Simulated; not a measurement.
**Grüneisen parameters and expansion of ZnCu (Pm-3m)**

Wanted: mode Grüneisen parameters of ZnCu and a free-energy fit over volumes.

Method: DFT PBEsol, scalar-relativistic, plane waves, PAW.

### 1. Starting point

It takes space group Pm-3m (No. 221, cubic). Conventional cell: a = 2.945 Å, b = 2.945 Å, c = 2.945 Å, α = 90.00°, β = 90.00°, γ = 90.00°. Zn has 8 Cu at 2.55 Å nearest. Cu has 8 Zn at 2.55 Å nearest. Farther neighbours are not listed.

### 2. A first coarse run

Before spending time, one coarse run tells the gap and the pressure of the starting cell.

Contents of input.yaml:

```yaml
crystal:
  lattice:
    - [2.945, 0.0, 0.0]
    - [0.0, 2.945, 0.0]
    - [0.0, 0.0, 2.945]
  atoms:
    - { symbol: Zn, position: [0.5, 0.5, 0.5] }
    - { symbol: Cu, position: [0.0, 0.0, 0.0] }
kpoints:
  mp_grid: { grid: [6, 6, 6] }
hamiltonian:
  xc: pbesol
scf:
  occupations: { method: gaussian, width: 0.1 }
output:
  forces: true
  stress: true
  eigenvalues: true
```

Run with:

```
$ dft run input.yaml --threads 4 --pin off --max-ram 8192MiB --backend cpu --events-out ev --progress --plain --runs-dir out
```

Numbers of over 12 decimals in the logs are rounded to 6 here.

The log of the run:

```text
Engine: dft, aarch64-unknown-linux-gnu
Pseudopotentials: kind: paw
Pseudopotential: Zn, paw, valence charge 12, recommended cutoff 420 eV (normal), Zn.paw
Pseudopotential: Cu, paw, valence charge 19, recommended cutoff 420 eV (normal), Cu.paw
Functional definition: PBEsol
  exchange = pbesol_x
  correlation = pbesol_c
Crystal: 2 atoms, lattice volume = 25.542 Å³
Basis set: ecut = 420 eV, 485 PW (Γ), exchange–correlation on 40×40×40 points (8 copies of the dense FFT grid, shifted against one another)
Bands: 20, of which v1, the nominal top of the filled ones, is band 16 counted from 1 (15 counted from 0)
Symmetry: 48 space group operations
Space group: Pm-3m (ITA 221), of the structure as read, at distance tolerance 2.9e-5 Å
k-points: 20 of 216
Non-local potential: Zn, projectors of the file, l = 0: 2, l = 1: 2, l = 2: 3, l = 3: 1
Non-local potential: Cu, projectors of the file, l = 0: 3, l = 1: 2, l = 2: 3, l = 3: 1
PAW form: soft (Blöchl's): semilocal exchange-correlation on the pseudo side does not see the compensation charge
PAW frozen core: Zn, regenerated for the run's functional, and the local potential with it (the file was generated under x = pbe(κ = 0.804, μ = 0.219515), c = pbe(β = 0.066725))
PAW frozen core: Cu, regenerated for the run's functional, and the local potential with it (the file was generated under x = pbe(κ = 0.804, μ = 0.219515), c = pbe(β = 0.066725))
PAW one-centre angular grid: Zn, 590 points (default); XC on 64 Gauss nodes
PAW one-centre angular grid: Cu, 590 points (default); XC on 64 Gauss nodes
Initial density: superposition of atomic densities (neutral atoms: chi_scale 0, normalization atom), corrected by the library's trained network
Initial wavefunctions: pseudopotential atomic-orbital guess
Functional: x = pbesol(κ = 0.804, μ = 0.123457), c = pbesol(β = 0.046)
SCF iter   1: F=—  HF=-9869.795780 eV  |F-HF|=—  |Δ(HF+E_count)|=         —  Δρ=1.61e-2  dr2=3.69e-2  ethr=1.77e-3  ⟨swp⟩=5.5  Hψ=1732  notcnv=0
preconditioner: auto → none  [insulator: Δε(μ)=0.202 eV  Ē_g=12.734 eV  σ=0.100 eV  W_gap=0.53  n_scr=6 (ndim 8)  ℏωp=35.2 eV  f_vac=0.000  D(μ)=1.55/eV (n_scr^D=18)  ε∞_Penn≈8.7]
SCF iter   2: F=—  HF=-9869.788820 eV  |F-HF|=—  |Δ(HF+E_count)|=   6.96e-3  Δρ=9.54e-4  dr2=2.06e-4  ethr=1.19e-4  ⟨swp⟩=2.0  Hψ=755  notcnv=0  defer=9
SCF iter   3: F=—  HF=-9869.788646 eV  |F-HF|=—  |Δ(HF+E_count)|=   1.75e-4  Δρ=9.67e-4  dr2=1.13e-4  ethr=6.64e-7  ⟨swp⟩=2.1  Hψ=704  notcnv=0  defer=9
SCF iter   4: F=—  HF=-9869.788669 eV  |F-HF|=—  |Δ(HF+E_count)|=   2.39e-5  Δρ=4.93e-4  dr2=3.98e-5  ethr=3.64e-7  ⟨swp⟩=2.0  Hψ=499  notcnv=0  defer=9
SCF iter   5: F=—  HF=-9869.788654 eV  |F-HF|=—  |Δ(HF+E_count)|=   1.55e-5  Δρ=3.78e-5  dr2=1.38e-7  ethr=1.28e-7  ⟨swp⟩=2.0  Hψ=564  notcnv=0  defer=9
SCF iter   6: F=-9869.788654 eV  HF=-9869.788654 eV  |F-HF|=4.74e-9  |Δ(HF+E_count)|=   7.49e-8  Δρ=2.90e-6  dr2=2.34e-9  ethr=3.23e-10  ⟨swp⟩=6.2  Hψ=1821  notcnv=0
SCF 1 converged in 6 iterations: F = -9869.788654 eV  dr2 = 2.34e-9
  greatest PAW one-centre occupation: 1.000 electrons in one spin orbital (limit 2), on the Cu atom at site 1 (counted from 0), in its partial waves of l = 0
SCF converged after 6 iterations
Free energy (F): -9869.788654 eV
Harris-Foulkes:  -9869.788654 eV  (|F-HF|=4.74e-9)
Internal energy: -9869.781342 eV  (E = F + TS)
E sigma→0 (E₀):  -9869.784998 eV
Entropy (-TS):   -0.007312 eV (-3.656 meV/atom)
Fermi energy:    14.290235 eV
--- Per-component energies (eV) ---
  E_band       = -321.781500
  E_kinetic    = 431.929182
  E_local      = -5791.696995  (includes V_loc(G=0)·N_el)
  E_nonlocal   = 1004.057053
  E_hartree    = 2522.421512
  E_xc         = -225.725613
  E_vxc        = -169.208731  (∫ρ·V_xc dr)
  E_paw        = -3414.822282  (= ΣΔE_a)
  E_vpaw       = -841.703742  (= ΣTr[D̂ρ^β])
  E_aug_tail   = -0.000046  (compensation charges beyond the density's cutoff)
  E_ewald      = -4396.947710
  E_core_change = 1.003557  (= ΣΔE_core)
  E_smearing   = -0.007312  (= −TS)
  E_closure    = 0.000000  (closes the sum)
  Σ components = -9869.788654   (vs F -9869.788654, Δ=0.00e0)
--- Forces (eV/Å), atoms counted from 1 ---
  atom   1  Zn     0.00000000     0.00000000     0.00000000
  atom   2  Cu    -0.00000000     0.00000000    -0.00000000
  max |Σ_I F_I| component: 1.71e-29 eV/Å
--- Stress (GPa, compression-positive) ---
       -4.131775       0.000000      -0.000000
        0.000000      -4.131775       0.000000
       -0.000000       0.000000      -4.131775
  P = ⅓ Tr σ = -4.1318 GPa (-41.318 kbar)
--- Band table (eV; the first three rows and the last of 20) ---
  k-point 0: bands = [... 12 lower, 11.6103, 11.6103, 11.6103, 20.4783, 20.4783, 20.4783, 25.5647, 25.5647]
  k-point 1: bands = [... 12 lower, 11.4540, 11.4540, 11.5907, 17.2911, 21.2299, 21.2299, 25.8280, 26.3474]
  k-point 2: bands = [... 12 lower, 11.1750, 11.1750, 11.5510, 13.5669, 23.2688, 23.2688, 26.6511, 27.1640]
  k-point 19: bands = [... 12 lower, 11.8696, 11.8696, 18.1513, 18.6252, 18.6252, 18.6252, 18.8429, 18.8429]
```

Wall time 0.63 s (4 threads of Arm Neoverse N1, shared host); peak memory 0.32 GiB; 1.6 s of CPU time.

In the SCF lines HF is the Harris–Foulkes energy and dr2 the Hartree energy of the density residual, in eV; the loop may stop once dr2 is under the threshold and the program's other checks hold. Hψ counts applications of the Hamiltonian.

This step gave:

| Quantity | Value |
| --- | --- |
| pressure | -4.132 GPa |
| volume per atom | 12.77 Å³ |
| gap on the k-mesh | 0 eV |

The start is under -4.1 GPa at this level and looks like a metal on this mesh.

### 3. Relaxation

Phonons are second derivatives about a minimum, so cell and atoms are relaxed first, inside the symmetry of the start.

input.yaml, the sections that differ from step 2:

```yaml
kpoints:
  mp_grid: { grid: [14, 14, 14] }
output:
  forces: true
  stress: true
  eigenvalues: true
  write_density: true
  write_potential: true
  elf: true
  volumetric_format: npy
relax:
  adjacent_minimum: "off"
  f_tol: 0.005
  max_steps: 80
  cell: { stress_tol: 0.05 }
# crystal, hamiltonian, scf: as in step 2
```

The log of the run:

```text
[...]
Crystal: 2 atoms, lattice volume = 25.542 Å³
Basis set: ecut = 420 eV, 485 PW (Γ), exchange–correlation on 40×40×40 points (8 copies of the dense FFT grid, shifted against one another)
Bands: 20, of which v1, the nominal top of the filled ones, is band 16 counted from 1 (15 counted from 0)
Symmetry: 48 space group operations
[...]
k-points: 120 of 2744
[...]
SCF iter   1: F=—  HF=-9869.878414 eV  |F-HF|=—  |Δ(HF+E_count)|=         —  Δρ=1.37e-2  dr2=2.58e-2  ethr=1.77e-3  ⟨swp⟩=5.2  Hψ=10197  notcnv=0
[...]
SCF iter   6: F=-9869.873051 eV  HF=-9869.873051 eV  |F-HF|=3.69e-9  |Δ(HF+E_count)|=   3.65e-9  Δρ=3.19e-6  dr2=2.03e-9  ethr=3.23e-10  ⟨swp⟩=9.3  Hψ=16477  notcnv=0
SCF 1 converged in 6 iterations: F = -9869.873051 eV  dr2 = 2.03e-9
[...]
relax step   1: F+E_penalty+E_count = -9869.87305109 eV  Δ(F+E_penalty+E_count) = +0.000e0 eV  max|allowed force component| = 2.603e-29 eV/Å  Δτ_max = 0.0000 Å  P = -4.749 GPa  Ω = 25.542 Å³  (6 SCF iters, dr2 threshold 1.00e-7 eV, accepted)
Crystal: 2 atoms, lattice volume = 24.960 Å³
Basis set: ecut = 420 eV, 461 PW (Γ), exchange–correlation on 40×40×40 points (8 copies of the dense FFT grid, shifted against one another)
[...]
iter 1 solved again at ethr=3.58e-5 eV; its pass at ethr=3.10e-3 eV (dr2=1.11e-2 eV) is discarded
[...]
SCF iter   6: F=-9869.885862 eV  HF=-9869.885862 eV  |F-HF|=6.80e-10  |Δ(HF+E_count)|=   4.66e-8  Δρ=2.32e-6  dr2=1.08e-9  ethr=6.45e-10  ⟨swp⟩=9.0  Hψ=16948  notcnv=0
SCF 2 converged in 6 iterations: F = -9869.885862 eV  dr2 = 1.08e-9
relax step   2: F+E_penalty+E_count = -9869.88586152 eV  Δ(F+E_penalty+E_count) = -1.281e-2 eV  max|allowed force component| = 1.190e-29 eV/Å  Δτ_max = 0.0000 Å  P = -1.982 GPa  Ω = 24.960 Å³  energy of the carried Pulay correction = +4.626e-4 eV  (6 SCF iters, dr2 threshold 2.00e-7 eV, accepted)
Crystal: 2 atoms, lattice volume = 24.559 Å³
[...]
SCF iter   6: F=-9869.888501 eV  HF=-9869.888501 eV  |F-HF|=8.44e-10  |Δ(HF+E_count)|=   5.33e-8  Δρ=2.32e-6  dr2=1.08e-9  ethr=4.18e-10  ⟨swp⟩=9.0  Hψ=16887  notcnv=0
SCF 3 converged in 6 iterations: F = -9869.888501 eV  dr2 = 1.08e-9
relax step   3: F+E_penalty+E_count = -9869.88850068 eV  Δ(F+E_penalty+E_count) = -2.639e-3 eV  max|allowed force component| = 1.676e-30 eV/Å  Δτ_max = 0.0000 Å  P = +0.166 GPa  Ω = 24.559 Å³  energy of the carried Pulay correction = +7.873e-4 eV  (6 SCF iters, dr2 threshold 2.00e-7 eV, accepted)
[...]
relax step   4: F+E_penalty+E_count = -9869.88849216 eV  Δ(F+E_penalty+E_count) = +8.524e-6 eV  max|allowed force component| = 6.212e-30 eV/Å  Δτ_max = 0.0000 Å  P = +0.002 GPa  Ω = 24.588 Å³  energy of the carried Pulay correction = +7.634e-4 eV  (6 SCF iters, accepted)
[...]
SCF iter   6: F=-9869.887687 eV  HF=-9869.887687 eV  |F-HF|=1.82e-12  |Δ(HF+E_count)|=  1.24e-10  Δρ=1.25e-7  dr2=1.12e-12  ethr=1.00e-12  ⟨swp⟩=4.5  Hψ=11069  notcnv=0
SCF 5 converged in 6 iterations: F = -9869.887687 eV  dr2 = 1.12e-12
relax step   5: F+E_penalty+E_count = -9869.88768682 eV  Δ(F+E_penalty+E_count) = +8.053e-4 eV  max|allowed force component| = 1.841e-30 eV/Å  Δτ_max = 0.0000 Å  P = +0.018 GPa  Ω = 24.588 Å³  stress off target by 1.75e-2 GPa  SCF on the basis re-selected at this cell (its energy is not comparable with the rows above)  (6 SCF iters)
basis re-selected at this cell: Δ(F+E_penalty+E_count) = +8.053e-4 eV, ΔP = +0.015 GPa vs the last step (what re-selecting the basis moved, of the pressure what is left beyond the Pulay correction that the steps carried, after the strain that the cell walked since its last selection, with what the two solves' SCF thresholds leave and, on support functions, any second-order correction that the steps lacked; it is no m [...]
SCF converged after 6 iterations
Free energy (F): -9869.887687 eV
[...]
Internal energy: -9869.886263 eV  (E = F + TS)
E sigma→0 (E₀):  -9869.886975 eV
Entropy (-TS):   -0.001424 eV (-0.712 meV/atom)
Fermi energy:    15.058850 eV
[...]
--- Stress (GPa, compression-positive) ---
        0.017513      -0.000000      -0.000000
       -0.000000       0.017513      -0.000000
       -0.000000      -0.000000       0.017513
  P = ⅓ Tr σ = 0.0175 GPa (0.175 kbar)
--- Band table (eV; the first three rows and the last of 120) ---
  k-point 0: bands = [... 12 lower, 12.2843, 12.2843, 12.2843, 21.3286, 21.3286, 21.3286, 26.5249, 26.5249]
  k-point 1: bands = [... 12 lower, 12.2496, 12.2496, 12.2799, 20.4465, 21.4761, 21.4761, 26.5727, 27.0386]
  k-point 2: bands = [... 12 lower, 12.1556, 12.1556, 12.2675, 18.7117, 21.9078, 21.9078, 26.7174, 27.4088]
  k-point 119: bands = [... 12 lower, 12.5569, 12.5569, 19.1398, 19.4332, 19.4332, 19.4332, 19.6870, 19.6870]
--- Relaxed structure (4 steps of the walk, 4 accepted, 1 SCFs on fresh bases) ---
  F+E_penalty+E_count = -9869.88768682 eV   max|allowed force component| = 1.841e-30 eV/Å   (the final SCF, on the basis selected at the relaxed cell)
  cell:  # Å, volume = 24.5883 Å³
    - [2.907880, 0, 0]
    - [0, 2.907880, 0]
    - [0, 0, 2.907880]
  atoms:
    - { symbol: Zn, position: [0.5, 0.5, 0.5] }
    - { symbol: Cu, position: [0.0, 0, 0] }
```

Elapsed: 8.5 s, on 4 threads; peak memory 0.42 GiB.

Step by step:

| step | energy less that of the first step (eV) | largest force component (eV/Å) | pressure (GPa) | volume (Å³) |
| --- | --- | --- | --- | --- |
| 1 | 0.0000 | 0.0000 | -4.75 | 25.54 |
| 2 | -0.0128 | 0.0000 | -1.98 | 24.96 |
| 3 | -0.0154 | 0.0000 | 0.17 | 24.56 |
| 4 | -0.0154 | 0.0000 | 0.00 | 24.59 |
| 5* | -0.0146 | 0.0000 | 0.02 | 24.59 |

Relaxation steps marked * repeat the geometry before them on a plane-wave basis chosen anew for their cell, so energy and pressure can jump there.

Forces are held to the 48 operations that the run works with; a distortion that breaks them can't arise in this run.

| conventional cell, symmetrised | before | after | change |
| --- | --- | --- | --- |
| a (Å) | 2.945 | 2.908 | -1.3 % |
| b (Å) | 2.945 | 2.908 | -1.3 % |
| c (Å) | 2.945 | 2.908 | -1.3 % |
| volume (Å³/atom) | 12.77 | 12.29 | -3.7 % |

The relaxed structure:

```cif
data_structure
_symmetry_space_group_name_H-M 'P 1'
_symmetry_Int_Tables_number 1
_cell_length_a 2.9079
_cell_length_b 2.9079
_cell_length_c 2.9079
_cell_angle_alpha 90.000
_cell_angle_beta 90.000
_cell_angle_gamma 90.000
_cell_volume 24.59
loop_
_atom_site_label
_atom_site_type_symbol
_atom_site_fract_x
_atom_site_fract_y
_atom_site_fract_z
_atom_site_occupancy
Zn1 Zn 0.50000 0.50000 0.50000 1
Cu2 Cu 0.00000 0.00000 0.00000 1
```

Numbers from this step:

```yaml
pressure: 0.01751 GPa
volume_per_atom: 12.29 Å³
```

Electrostatic potential energy in the ac plane at fractional y = 0.000, with atoms of Cu within 0.2 Å of it. With pseudopotentials it is smooth inside the atoms' cores, unlike the true potential.

Values in eV, 15 rows by 15 columns:
```
-41 -41 -38 -25  -5  10  15  16  16  15  10  -5 -25 -38 -41
-40 -38 -31 -16   2  12  15  16  16  15  12   2 -16 -31 -38
-28 -25 -16  -3   9  14  16  17  17  16  14   9  -3 -16 -25
 -7  -5   2   9  13  15  16  16  16  16  15  13   9   2  -5
  9  10  12  14  15  16  16  16  16  16  16  15  14  12  10
 15  15  15  16  16  16  16  16  16  16  16  16  16  15  15
 16  16  16  17  16  16  16  16  16  16  16  16  17  16  16
 16  16  16  17  16  16  16  16  16  16  16  16  17  16  16
 15  15  15  16  16  16  16  16  16  16  16  16  16  15  15
  9  10  12  14  15  16  16  16  16  16  16  15  14  12  10
 -7  -5   2   9  13  15  16  16  16  16  15  13   9   2  -5
-28 -25 -16  -3   9  14  16  17  17  16  14   9  -3 -16 -25
-40 -38 -31 -16   2  12  15  16  16  15  12   2 -16 -31 -38
-41 -41 -38 -25  -5  10  15  16  16  15  10  -5 -25 -38 -41
-41 -41 -40 -28  -7   9  15  16  16  15   9  -7 -28 -40 -41
```
Columns run along a (2.9 Å; values clipped at the 3rd and 97th percentile), rows up along c (2.9 Å). Atoms in or near the plane, at fractional coordinates: Cu at (0.00, 0.00).

ELF in the ac plane at fractional y = 0.000, with atoms of Cu within 0.2 Å of it. It is the smooth field of the valence electrons, not physical close to the nuclei.

Ten even steps from '0' (0.16) to '9' (0.93):
```
973100011000137
531000011000013
110000111100001
000001111110000
000011122111000
000111111111100
111112111121111
111112111121111
000111111111100
000011122111000
000001111110000
110000111100001
531000011000013
973100011000137
995100011000159
```
Columns run along a (2.9 Å), rows up along c (2.9 Å). Atoms in or near the plane, at fractional coordinates: Cu at (0.00, 0.00).

Valence density in the ac plane at fractional y = 0.000, with atoms of Cu within 0.2 Å of it. It is the smooth field of the valence electrons, not physical close to the nuclei.

Ten steps, logarithmic in the rise over the least value, from '0' (0 e/Å³) to '9' (70 e/Å³):
```
986310000001368
764210000001246
432100000000123
111000000000011
000000000000000
000000000000000
000000000000000
000000000000000
000000000000000
000000000000000
111000000000011
432100000000123
764210000001246
986310000001368
997410000001479
```
Columns run along a (2.9 Å), rows up along c (2.9 Å). Atoms in or near the plane, at fractional coordinates: Cu at (0.00, 0.00).

The relaxation ends with a pressure of 0.02 GPa.

(Part 1 of 4 ends here.)

[Logs are printed without paths, hosts, clocks, repeated set-up lines and the standing remarks that a program may print on its own settings, such as how far it seeks lower states.]

[Hosts, paths, dates, database ids (printed as entryN), source tags and the programs' standing remarks are cut or masked in the printed files.]

[A step with changed settings may run another functional than the one named; its input shows which.]

[Of the runs on displaced cells, only some may be shown.]
